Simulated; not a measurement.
**One crystal, many levels of theory: MoS2/WS2 (heterobilayer)**

Aim: the gap of MoS2/WS2 (heterobilayer) at several levels of theory on one structure, with the time that each takes.

Program: an electronic-structure code. Level of theory: density functionals, hybrids and G0W0, plane waves, PAW. Results are calculated unless marked as measured.

## 1. Starting point

The cell holds 6 atoms: 1 Mo, 4 S and 1 W. Cell: a = 3.119 Å, b = 3.119 Å, c = 41.100 Å, α = 90.0°, β = 90.0°, γ = 120.0°. Regions: layer 1 (MoS2), 3 atoms (1 Mo and 2 S); layer 2 (WS2), 3 atoms (1 W and 2 S). Vacuum lies along c.

The structure was relaxed with PBEsol-D3(BJ). The runs that relaxed it are not among those shown. Spin-orbit coupling is left out unless a step names it. The default PAW set here is soft_2. Its files were made with PBE. The Coulomb interaction is cut off across the vacuum.

## 2. PBEsol on the 9×9×1 mesh

Levels along a band path and on the mesh show where this functional puts the band edges.

This step: DFT, PBEsol, plane waves, PAW.

File input.yaml:

```yaml
crystal:
  lattice:
    - [3.1189453554, 0.0, 0.0]
    - [-1.5594726777, 2.7010859108, 0.0]
    - [0.0, 0.0, 41.1]
  atoms:
    - { symbol: Mo, position: [0.3333333333, 0.6666666667, 0.4289280435] }
    - { symbol: S, position: [0.6666666667, 0.3333333333, 0.4668420277] }
    - { symbol: S, position: [0.6666666667, 0.3333333333, 0.3908931614] }
    - { symbol: W, position: [0.6666666667, 0.3333333333, 0.5708338838] }
    - { symbol: S, position: [0.0, 0.0, 0.6091068386] }
    - { symbol: S, position: [0.0, 0.0, 0.5325908099] }
  periodic: [true, true, false]
kpoints:
  mp_grid: { grid: [9, 9, 1] }
  band_path:
    path:
      - [0, 0, 0]
      - [0.5, 0, 0]
      - [0.3333333333333, 0.3333333333333, 0]
      - [0, 0, 0]
    npoints: 10
hamiltonian:
  xc: pbesol
scf:
  occupations: { method: fermi_dirac, width: 0.02 }
  n_extra_bands: 6
output:
  eigenvalues: true
  write_density: true
  write_potential: true
  elf: true
  volumetric_format: npy
```

On the command line:

```sh
$ dft run input.yaml --threads 3 --pin off --max-ram 92160MiB --backend cuda --events-out ev --progress --plain --runs-dir out --devices 1 --max-vram 13GiB  # rebuilt from the run's record
```

Numbers of over 12 decimals in the logs are rounded to 6 here.

Output:

```text
scf.n_extra_bands = 6 over 26 filled bands (N_el = 52.0): the run solves 32 bands
GPUs: using 1 of 1 available (devices: 1).
Engine: dft, x86_64-unknown-linux-gnu
Pseudopotentials: kind: paw
Pseudopotential: Mo, paw, valence charge 14, recommended cutoff 420 eV (normal), Mo.paw
Pseudopotential: S, paw, valence charge 6, recommended cutoff 420 eV (normal), S.paw
Pseudopotential: W, paw, valence charge 14, recommended cutoff 420 eV (normal), W.paw
Functional definition: PBEsol
  exchange = pbesol_x
  correlation = pbesol_c
device memory: the entry about to start is reckoned to put 3.0 GiB on a device that reports 58.9 GiB free (of which the cap on the GPU budget leaves the run 13.0 GiB)
GPU FFT provider: cuFFT
GPU libraries: cuBLAS 13.8.2, cuFFT 12.4.0, cuSOLVER 12.3.4
Crystal: 6 atoms, lattice volume = 346.249 Å³
Basis set: ecut = 420 eV, 6713 PW (Γ)
Bands: 32, of which v1, the nominal top of the filled ones, is band 26 counted from 1 (25 counted from 0)
Symmetry: 6 space group operations
Space group: P3m1 (ITA 156), of the structure as read, at distance tolerance 7.0e-5 Å
k-points: 12 of 81 (time reversal used)
Non-local potential: Mo, projectors of the file, l = 0: 3, l = 1: 2, l = 2: 2, l = 3: 1
Non-local potential: S, projectors of the file, l = 0: 2, l = 1: 2, l = 2: 2
Non-local potential: W, projectors of the file, l = 0: 3, l = 1: 2, l = 2: 2, l = 3: 1
PAW form: soft (Blöchl's): semilocal exchange-correlation on the pseudo side does not see the compensation charge
PAW frozen core: Mo, regenerated for the run's functional, and the local potential with it (the file was generated under x = pbe(κ = 0.804, μ = 0.219515), c = pbe(β = 0.066725))
PAW frozen core: S, regenerated for the run's functional, and the local potential with it (the file was generated under x = pbe(κ = 0.804, μ = 0.219515), c = pbe(β = 0.066725))
PAW frozen core: W, regenerated for the run's functional, and the local potential with it (the file was generated under x = pbe(κ = 0.804, μ = 0.219515), c = pbe(β = 0.066725))
PAW one-centre angular grid: Mo, 590 points (default); XC on 64 Gauss nodes
PAW one-centre angular grid: S, 110 points (default); XC on 64 Gauss nodes
PAW one-centre angular grid: W, 590 points (default); XC on 64 Gauss nodes
Initial density: superposition of atomic densities (neutral atoms: chi_scale 0, normalization atom), corrected by the library's trained network
Initial wavefunctions: pseudopotential atomic-orbital guess
GPU buffer pool allocated for 165888 grid points (all kernels)
GPU transforms: local potential and band sums: pruned to the plane-wave sphere, on 24×24×288
Functional: x = pbesol(κ = 0.804, μ = 0.123457), c = pbesol(β = 0.046)
SCF iter   1: F=—  HF=-18699.170523 eV  |F-HF|=—  |Δ(HF+E_count)|=         —  Δρ=4.43e-3  dr2=1.30e-1  ethr=1.77e-3  ⟨swp⟩=16.8  Hψ=3216  notcnv=0
preconditioner: auto → Resta (q_TF=auto, 1.989 Å⁻¹)  ε∞=3.1  [insulator: Δε(μ)=1.150 eV  Ē_g=8.222 eV  σ=0.020 eV  W_gap=1.00  n_scr=26 (ndim 8)  ℏωp=12.0 eV  f_vac=0.693  D(μ)=0.00/eV (n_scr^D=0)  ε∞_Penn≈3.1  vacuum switching on, ρ_ref=4.9e-3 e/Å³]
SCF iter   2: F=—  HF=-18699.172283 eV  |F-HF|=—  |Δ(HF+E_count)|=   1.76e-3  Δρ=2.65e-3  dr2=8.32e-2  ethr=2.50e-4  ⟨swp⟩=4.8  Hψ=1049  notcnv=0  defer=24
SCF iter   3: F=—  HF=-18699.164770 eV  |F-HF|=—  |Δ(HF+E_count)|=   7.51e-3  Δρ=1.45e-3  dr2=4.58e-3  ethr=1.60e-4  ⟨swp⟩=3.5  Hψ=657  notcnv=0  defer=26
SCF iter   4: F=—  HF=-18699.167018 eV  |F-HF|=—  |Δ(HF+E_count)|=   2.25e-3  Δρ=7.25e-4  dr2=3.51e-3  ethr=8.81e-6  ⟨swp⟩=4.8  Hψ=1158  notcnv=0
SCF iter   5: F=—  HF=-18699.167249 eV  |F-HF|=—  |Δ(HF+E_count)|=   2.31e-4  Δρ=1.77e-4  dr2=2.56e-4  ethr=6.76e-6  ⟨swp⟩=3.4  Hψ=743  notcnv=0
SCF iter   6: F=—  HF=-18699.167227 eV  |F-HF|=—  |Δ(HF+E_count)|=   2.18e-5  Δρ=8.88e-5  dr2=8.05e-5  ethr=4.92e-7  ⟨swp⟩=3.2  Hψ=815  notcnv=0
SCF iter   7: F=—  HF=-18699.167501 eV  |F-HF|=—  |Δ(HF+E_count)|=   2.74e-4  Δρ=3.85e-5  dr2=1.68e-5  ethr=1.55e-7  ⟨swp⟩=3.1  Hψ=746  notcnv=0
SCF iter   8: F=—  HF=-18699.167502 eV  |F-HF|=—  |Δ(HF+E_count)|=   6.04e-7  Δρ=1.98e-5  dr2=3.25e-6  ethr=3.24e-8  ⟨swp⟩=2.9  Hψ=685  notcnv=0
SCF iter   9: F=—  HF=-18699.167502 eV  |F-HF|=—  |Δ(HF+E_count)|=   1.95e-7  Δρ=9.22e-6  dr2=4.84e-7  ethr=6.26e-9  ⟨swp⟩=3.3  Hψ=782  notcnv=0
SCF iter  10: F=-18699.167502 eV  HF=-18699.167502 eV  |F-HF|=1.33e-8  |Δ(HF+E_count)|=   1.89e-7  Δρ=2.92e-6  dr2=4.66e-8  ethr=1.92e-10  ⟨swp⟩=4.7  Hψ=1675  notcnv=0
SCF 1 converged in 10 iterations: F = -18699.167502 eV  dr2 = 4.66e-8
[...]
device memory: the entry about to start is reckoned to put 3.9 GiB on a device that reports 60.9 GiB free (of which the cap on the GPU budget leaves the run 13.0 GiB)
NSCF: frozen V_eff on 31 k-points
WARN: The output density's exchange-correlation potential varies sharply where the density is thin. Do not read a vacuum level from v_tot or v_xc, or from such a field of the output density. On a cell that repeats whose density bears no net charge and no dipole along the vacuum's axis use v_es (v_loc + v_h of the components); under efield.dipole_correction with no amplitude use v_es + v_field, which holds any externa [...]
SCF converged after 10 iterations
Free energy (F): -18699.167502 eV
Harris-Foulkes:  -18699.167502 eV  (|F-HF|=1.33e-8)
Internal energy: -18699.167502 eV  (E = F + TS)
E sigma→0 (E₀):  -18699.167502 eV
Fermi energy:    -4.609135 eV
--- Per-component energies (eV) ---
  E_band       = -1200.967292
  E_kinetic    = 1326.851394
  E_local      = -196269.791594  (includes V_loc(G=0)·N_el)
  E_nonlocal   = 261.995619
  E_hartree    = 97296.948510
  E_xc         = -835.868463
  E_vxc        = -821.503202  (∫ρ·V_xc dr)
  E_paw        = -13916.625713  (= ΣΔE_a)
  E_vpaw       = -292.363385  (= ΣTr[D̂ρ^β])
  E_aug_tail   = -0.000033  (compensation charges beyond the density's cutoff)
  E_ewald      = 93436.643889
  E_core_change = 0.678889  (= ΣΔE_core)
  E_smearing   = -0.000000  (= −TS)
  E_closure    = -0.000000  (closes the sum)
  Σ components = -18699.167502   (vs F -18699.167502, Δ=0.00e0)
--- Band table (eV; the first three rows and the last of 12) ---
  k-point 0: bands = [... 22 lower, -7.3011, -7.2289, -6.2362, -5.1751, -2.9843, -2.9843, -2.7545, -2.7545, ... 2 higher]
  k-point 1: bands = [... 22 lower, -7.2536, -6.7845, -6.2621, -5.5386, -3.1726, -3.1306, -2.9765, -2.9702, ... 2 higher]
  k-point 2: bands = [... 22 lower, -7.5389, -6.9664, -6.6265, -6.4336, -3.7628, -3.3524, -3.3053, -3.0571, ... 2 higher]
  k-point 11: bands = [... 22 lower, -8.3166, -8.0389, -5.8552, -5.8081, -3.9934, -3.7463, -2.9016, -2.6454, ... 2 higher]
```

Elapsed: 6.6 s, on 1 × NVIDIA H100 80GB HBM3 (shared by 6 runs) with 3 threads of AMD EPYC 7R13 (Zen 3), shared host; peak memory 1 GiB.

Numbers from this step:

```
filled bands                    : 26
gap                             : 1.106 eV
valence top at                  : Γ
conduction bottom at            : k = (0.167, 0.167, 0.000)
least direct gap                : 1.815 eV
cell height                     : 41.10 Å
thickness between outer atoms   : 8.969 Å
ionisation potential (top face) : 5.090 eV
electron affinity (top face)    : 3.985 eV
```

Over mesh and path the gap is 1.106 eV, from k = Γ to k = (0.167, 0.167, 0.000). The least direct gap found is 1.815 eV, at k = (0.333, 0.333, 0.000). On the 9×9×1 mesh alone the same run gives 1.182 eV, so that mesh misses an edge of PBEsol: 1.182 − 1.106 = +0.076 eV. The program's warnings for this run: xc potential rough in thin density.

## 3. PBEsol+SOC on the 9×9×1 mesh

This run has two-component orbitals with spin-orbit coupling.

This step: DFT, PBEsol with spin-orbit coupling, plane waves, PAW.

input.yaml, the sections that differ from step 2:

```yaml
kpoints:
  mp_grid: { grid: [9, 9, 1] }
  band_path:
    path:
      - [0.0, 0.0, 0.0]
      - [0.5, 0.0, 0.0]
      - [0.3333333333, 0.3333333333, 0.0]
      - [0.1666666667, 0.1666666667, 0.0]
    npoints: 1
scf:
  occupations: { method: fermi_dirac, width: 0.02 }
  n_extra_bands: 12
magnetization:
  noncollinear: true
  spin_orbit: true
output:
  eigenvalues: true
# crystal, hamiltonian: as in step 2
```

Output:

```text
[...]
GPUs: using 1 of 1 available (devices: 1).
[...]
non-collinear run that drives no moment, with spin-orbit: no starting moment large enough to seed its density (crystal.atoms[].spin), no starting occupations that ask for one, no magnetisation constraint and no magnetic field, so the semilocal B_xc is pinned to zero
[...]
GPU FFT provider: cuFFT
GPU libraries: cuBLAS 13.8.2, cuFFT 12.4.0, cuSOLVER 12.3.4
Crystal: 6 atoms, lattice volume = 346.249 Å³
Basis set: ecut = 420 eV, 6713 PW (Γ)
Bands: 64, of which v1, the nominal top of the filled ones, is band 52 counted from 1 (51 counted from 0)
Symmetry: 6 space group operations + 6 with time reversal
[...]
k-points: 12 of 81 (time reversal used)
Projection manifold: j_resolved (fully-relativistic pseudo-atomic orbitals)
[...]
GPU buffer pool allocated for 165888 grid points (all kernels)
[...]
site 1: m = (+0.0000, +0.0000, +0.0000) μB, |m| = 0.0000 μB  (R = 0.98 Å)
  site 2: m = (+0.0000, +0.0000, +0.0000) μB, |m| = 0.0000 μB  (R = 0.98 Å)
  site 3: m = (+0.0000, +0.0000, +0.0000) μB, |m| = 0.0000 μB  (R = 0.99 Å)
  site 4: m = (+0.0000, +0.0000, +0.0000) μB, |m| = 0.0000 μB  (R = 0.99 Å)
  site 5: m = (+0.0000, +0.0000, +0.0000) μB, |m| = 0.0000 μB  (R = 0.99 Å)
Free energy (F): -18724.441206 eV
[...]
Internal energy: -18724.441206 eV  (E = F + TS)
E sigma→0 (E₀):  -18724.441206 eV
Fermi energy:    -4.625860 eV
[...]
--- Band table (eV; the first three rows and the last of 12) ---
  k-point 0: bands = [... 48 lower, -6.2127, -6.2127, -5.1644, -5.1644, -3.0211, -3.0211, -2.9605, -2.9605, ... 8 higher]
  k-point 1: bands = [... 48 lower, -6.2458, -6.2431, -5.5352, -5.5240, -3.2050, -3.1885, -3.1471, -3.1381, ... 8 higher]
  k-point 2: bands = [... 48 lower, -6.6129, -6.6055, -6.4345, -6.4159, -3.7815, -3.7660, -3.3946, -3.3809, ... 8 higher]
  k-point 11: bands = [... 48 lower, -6.0043, -5.9250, -5.7800, -5.5979, -3.9968, -3.9934, -3.7963, -3.7526, ... 8 higher]
[key lines of the parts left out:]
SCF converged after 13 iterations
Magnetization: |M| = 0.0000 μB,  M = (+0.0000, +0.0000, +0.0000) μB
```

Wall time 4.7 s (1 × NVIDIA H100 80GB HBM3 (shared by 6 runs) with 3 threads); peak memory 1.1 GiB; 8.5 s of CPU time.

This step gave:

```yaml
gap: 1.029 eV
valence_top_at: Γ
conduction_bottom_at: k = (0.167, 0.167, 0.000)
least_direct_gap: 1.601 eV
cell_height: 41.10 Å
thickness_between_outer_atoms: 8.969 Å
ionisation_potential_top_face: 5.080 eV
electron_affinity_top_face: 4.050 eV
```

Over mesh and listed points the gap is 1.029 eV, from k = Γ to k = (0.167, 0.167, 0.000). The least direct gap found is 1.601 eV, at k = (0.333, 0.333, 0.000). On the 9×9×1 mesh alone the same run gives 1.114 eV, so that mesh misses an edge of PBEsol+SOC: 1.114 − 1.029 = +0.085 eV. PBEsol+SOC against PBEsol: 1.029 − 1.106 = −0.077 eV, with the same mesh, set of files (read in its fully relativistic form for the spin-orbit run) and cutoff, and both edges at the same k points. The spin-orbit run sees mesh and listed points alone, so its gap is an upper bound: the coupling can move an edge off these points, the more so as this crystal has no centre of inversion, and the change over the zone, its sign included where it is small, is not known.

## 4. HSE06 on the 9×9×1 mesh

HSE06 mixes in a quarter of exact exchange at short range.

This step: DFT, HSE06, plane waves, PAW.

input.yaml, as its differences from that of step 3:

```diff
@@ -23,9 +23,6 @@
 hamiltonian:
-  xc: pbesol
+  xc: hse06
 scf:
-  occupations: { method: fermi_dirac, width: 0.02 }
-  n_extra_bands: 12
-magnetization:
-  noncollinear: true
-  spin_orbit: true
+  occupations: { method: fixed }
+  n_extra_bands: 6
 output:
```

Output:

```text
[...]
GPUs: using 1 of 1 available (devices: 1).
[...]
davidson cushion auto → on  (no smearing: the cushion is to keep the highest requested band from converging to the state above it; pin scf.eigensolver.cushion to override)
[...]
GPU FFT provider: cuFFT
GPU libraries: cuBLAS 13.8.2, cuFFT 12.4.0, cuSOLVER 12.3.4
Crystal: 6 atoms, lattice volume = 346.249 Å³
Basis set: ecut = 420 eV, 6713 PW (Γ)
[...]
k-point 0: bands = [... 22 lower, -7.8845, -7.8845, -6.6759, -5.5512, -2.6502, -2.6502, -2.3976, -2.3976, ... 2 higher]
  k-point 1: bands = [... 22 lower, -7.8796, -7.4068, -6.7213, -5.9500, -2.8767, -2.7895, -2.6854, -2.6395, ... 2 higher]
  k-point 2: bands = [... 22 lower, -8.2354, -7.6267, -7.1267, -6.9318, -3.5098, -3.0994, -3.0092, -2.7624, ... 2 higher]
  k-point 11: bands = [... 22 lower, -9.1298, -8.8545, -6.2412, -6.1567, -3.8905, -3.5683, -2.4816, -2.1803, ... 2 higher]
  the weakly bound empty levels are not read free of the cell's end (exact_exchange)
[key lines of the parts left out:]
Free energy (F): -18959.147680 eV
Fermi energy:    -5.551152 eV
```

Run time: 36 s. Hardware: 1 × NVIDIA H100 80GB HBM3 (shared by 6 runs) with 3 threads; peak memory 1.9 GiB; 56 s of CPU time.

Numbers from this step:

| Item | Value |
| --- | --- |
| gap | 1.661 eV |
| valence top at | Γ |
| conduction bottom at | K |
| least direct gap | 2.266 eV |
| ionisation potential (top face) | 5.473 eV |
| electron affinity (top face) | 3.812 eV |
| exact-exchange fraction | 0.25 |

Over mesh and listed points the gap is 1.661 eV, from k = Γ to k = (0.333, 0.333, 0.000). The least direct gap found is 2.266 eV, at k = (0.333, 0.333, 0.000). HSE06 against PBEsol: 1.661 − 1.106 = +0.555 eV. Mesh, set of files and cutoff are the same, but the conduction bottom lies at another k point, so this need not be the shift of one pair of states.

## 5. G0W0@PBEsol, 9×9×1 mesh, 671 empty bands, screening to 90 eV

G0W0 replaces the xc potential by a self-energy built once from the orbitals of the start. Levels are corrected in the window of bands that the input names, at points of the mesh.

This step: G0W0 on PBEsol, plane waves, PAW.

input.yaml, as its differences from that of step 4:

```diff
@@ -15,15 +15,12 @@
   mp_grid: { grid: [9, 9, 1] }
-  band_path:
-    path:
-      - [0.0, 0.0, 0.0]
-      - [0.5, 0.0, 0.0]
-      - [0.3333333333, 0.3333333333, 0.0]
-      - [0.1666666667, 0.1666666667, 0.0]
-    npoints: 1
 hamiltonian:
-  xc: hse06
+  xc: pbesol
 scf:
   occupations: { method: fixed }
-  n_extra_bands: 6
-output:
-  eigenvalues: true
+  convergence: { dr2_threshold: 1.0e-10 }
+gw:
+  n_empty_bands: 671
+  ecut_chi: 90.0
+  qp_bands: [v2, c2]
+  qp_kpoints: band_edges
+  screening: { model: contour_deformation }
```

Output:

```text
GPUs: using 1 of 1 available (devices: 1).
[...]
GPU FFT provider: cuFFT
GPU libraries: cuBLAS 13.8.2, cuFFT 12.4.0, cuSOLVER 12.3.4
Crystal: 6 atoms, lattice volume = 346.249 Å³
Basis set: ecut = 420 eV, 6713 PW (Γ)
Bands: 32, of which v1, the nominal top of the filled ones, is band 26 counted from 1 (25 counted from 0)
Symmetry: 6 space group operations
[...]
k-points: 12 of 81 (time reversal used)
[...]
1    28     -3.1299   -13.7785    -4.1056   -18.5090  0.7395    -2.4958    -2.5050  root
[...]
11    25     -5.8545   -19.2863     0.4333   -18.9466  0.7356    -5.7609    -5.7608  root
    11    26     -5.8075   -18.8226     0.4830   -18.2474  0.7515    -5.8998    -5.8996  root
    11    27     -3.9927   -16.1786    -3.7719   -20.6675  0.7321    -3.2652    -3.2758  root
    11    28     -3.7456   -15.8539    -3.6985   -20.1369  0.7517    -3.1549    -3.1611  root
[key lines of the parts left out:]
SCF converged after 14 iterations
Free energy (F): -18699.167502 eV
Fermi energy:    -5.174414 eV
```

Wall time 80 s (1 × NVIDIA H100 80GB HBM3 (shared by 6 runs) with 3 threads); peak memory 3.2 GiB.

This step gave:

```yaml
bands_summed: 697
plane_waves_in_the_screening_matrix: 717
g0w0_gap_over_the_corrected_points: 1.803 eV
k_of_the_valence_top: 0, 0, 0
k_of_the_conduction_bottom: 0.1111, 0.2222, 0
starting_gap_on_the_mesh: 1.182 eV
z_at_the_valence_top: 0.7454
z_at_the_conduction_bottom: 0.7471
least_direct_g0w0_gap_over_the_corrected_points: 2.485 eV
```

Over 10 of 12 irreducible mesh points the G0W0 gap is 1.803 eV, from k = Γ to k = (0.111, 0.222, 0.000). The PBEsol gap of this run on the mesh is 1.182 eV. Other states bound it: the two that bound the G0W0 gap lie 1.185 eV apart in PBEsol, so state for state the correction is 1.803 − 1.185 = +0.618 eV, while gap against gap it is 1.803 − 1.182 = +0.621 eV.

(Continued in part 2 of 2.)

[Paths, hosts, dates, memory and timing lines, banners, echoed tables and standing remarks are left out of the program output.]

[Logs are printed without paths, hosts, clocks, repeated set-up lines and the standing remarks that a program may print on its own settings, such as how far it seeks lower states.]

[Runs of the session that timed out or met a known fault of the program may be left out.]

[Cells called generated may have been cut or substituted from an entry of the Crystallography Open Database or the Materials Project.]

[Hosts, paths, dates, database ids (printed as entryN), source tags and the programs' standing remarks are cut or masked in the printed files.]
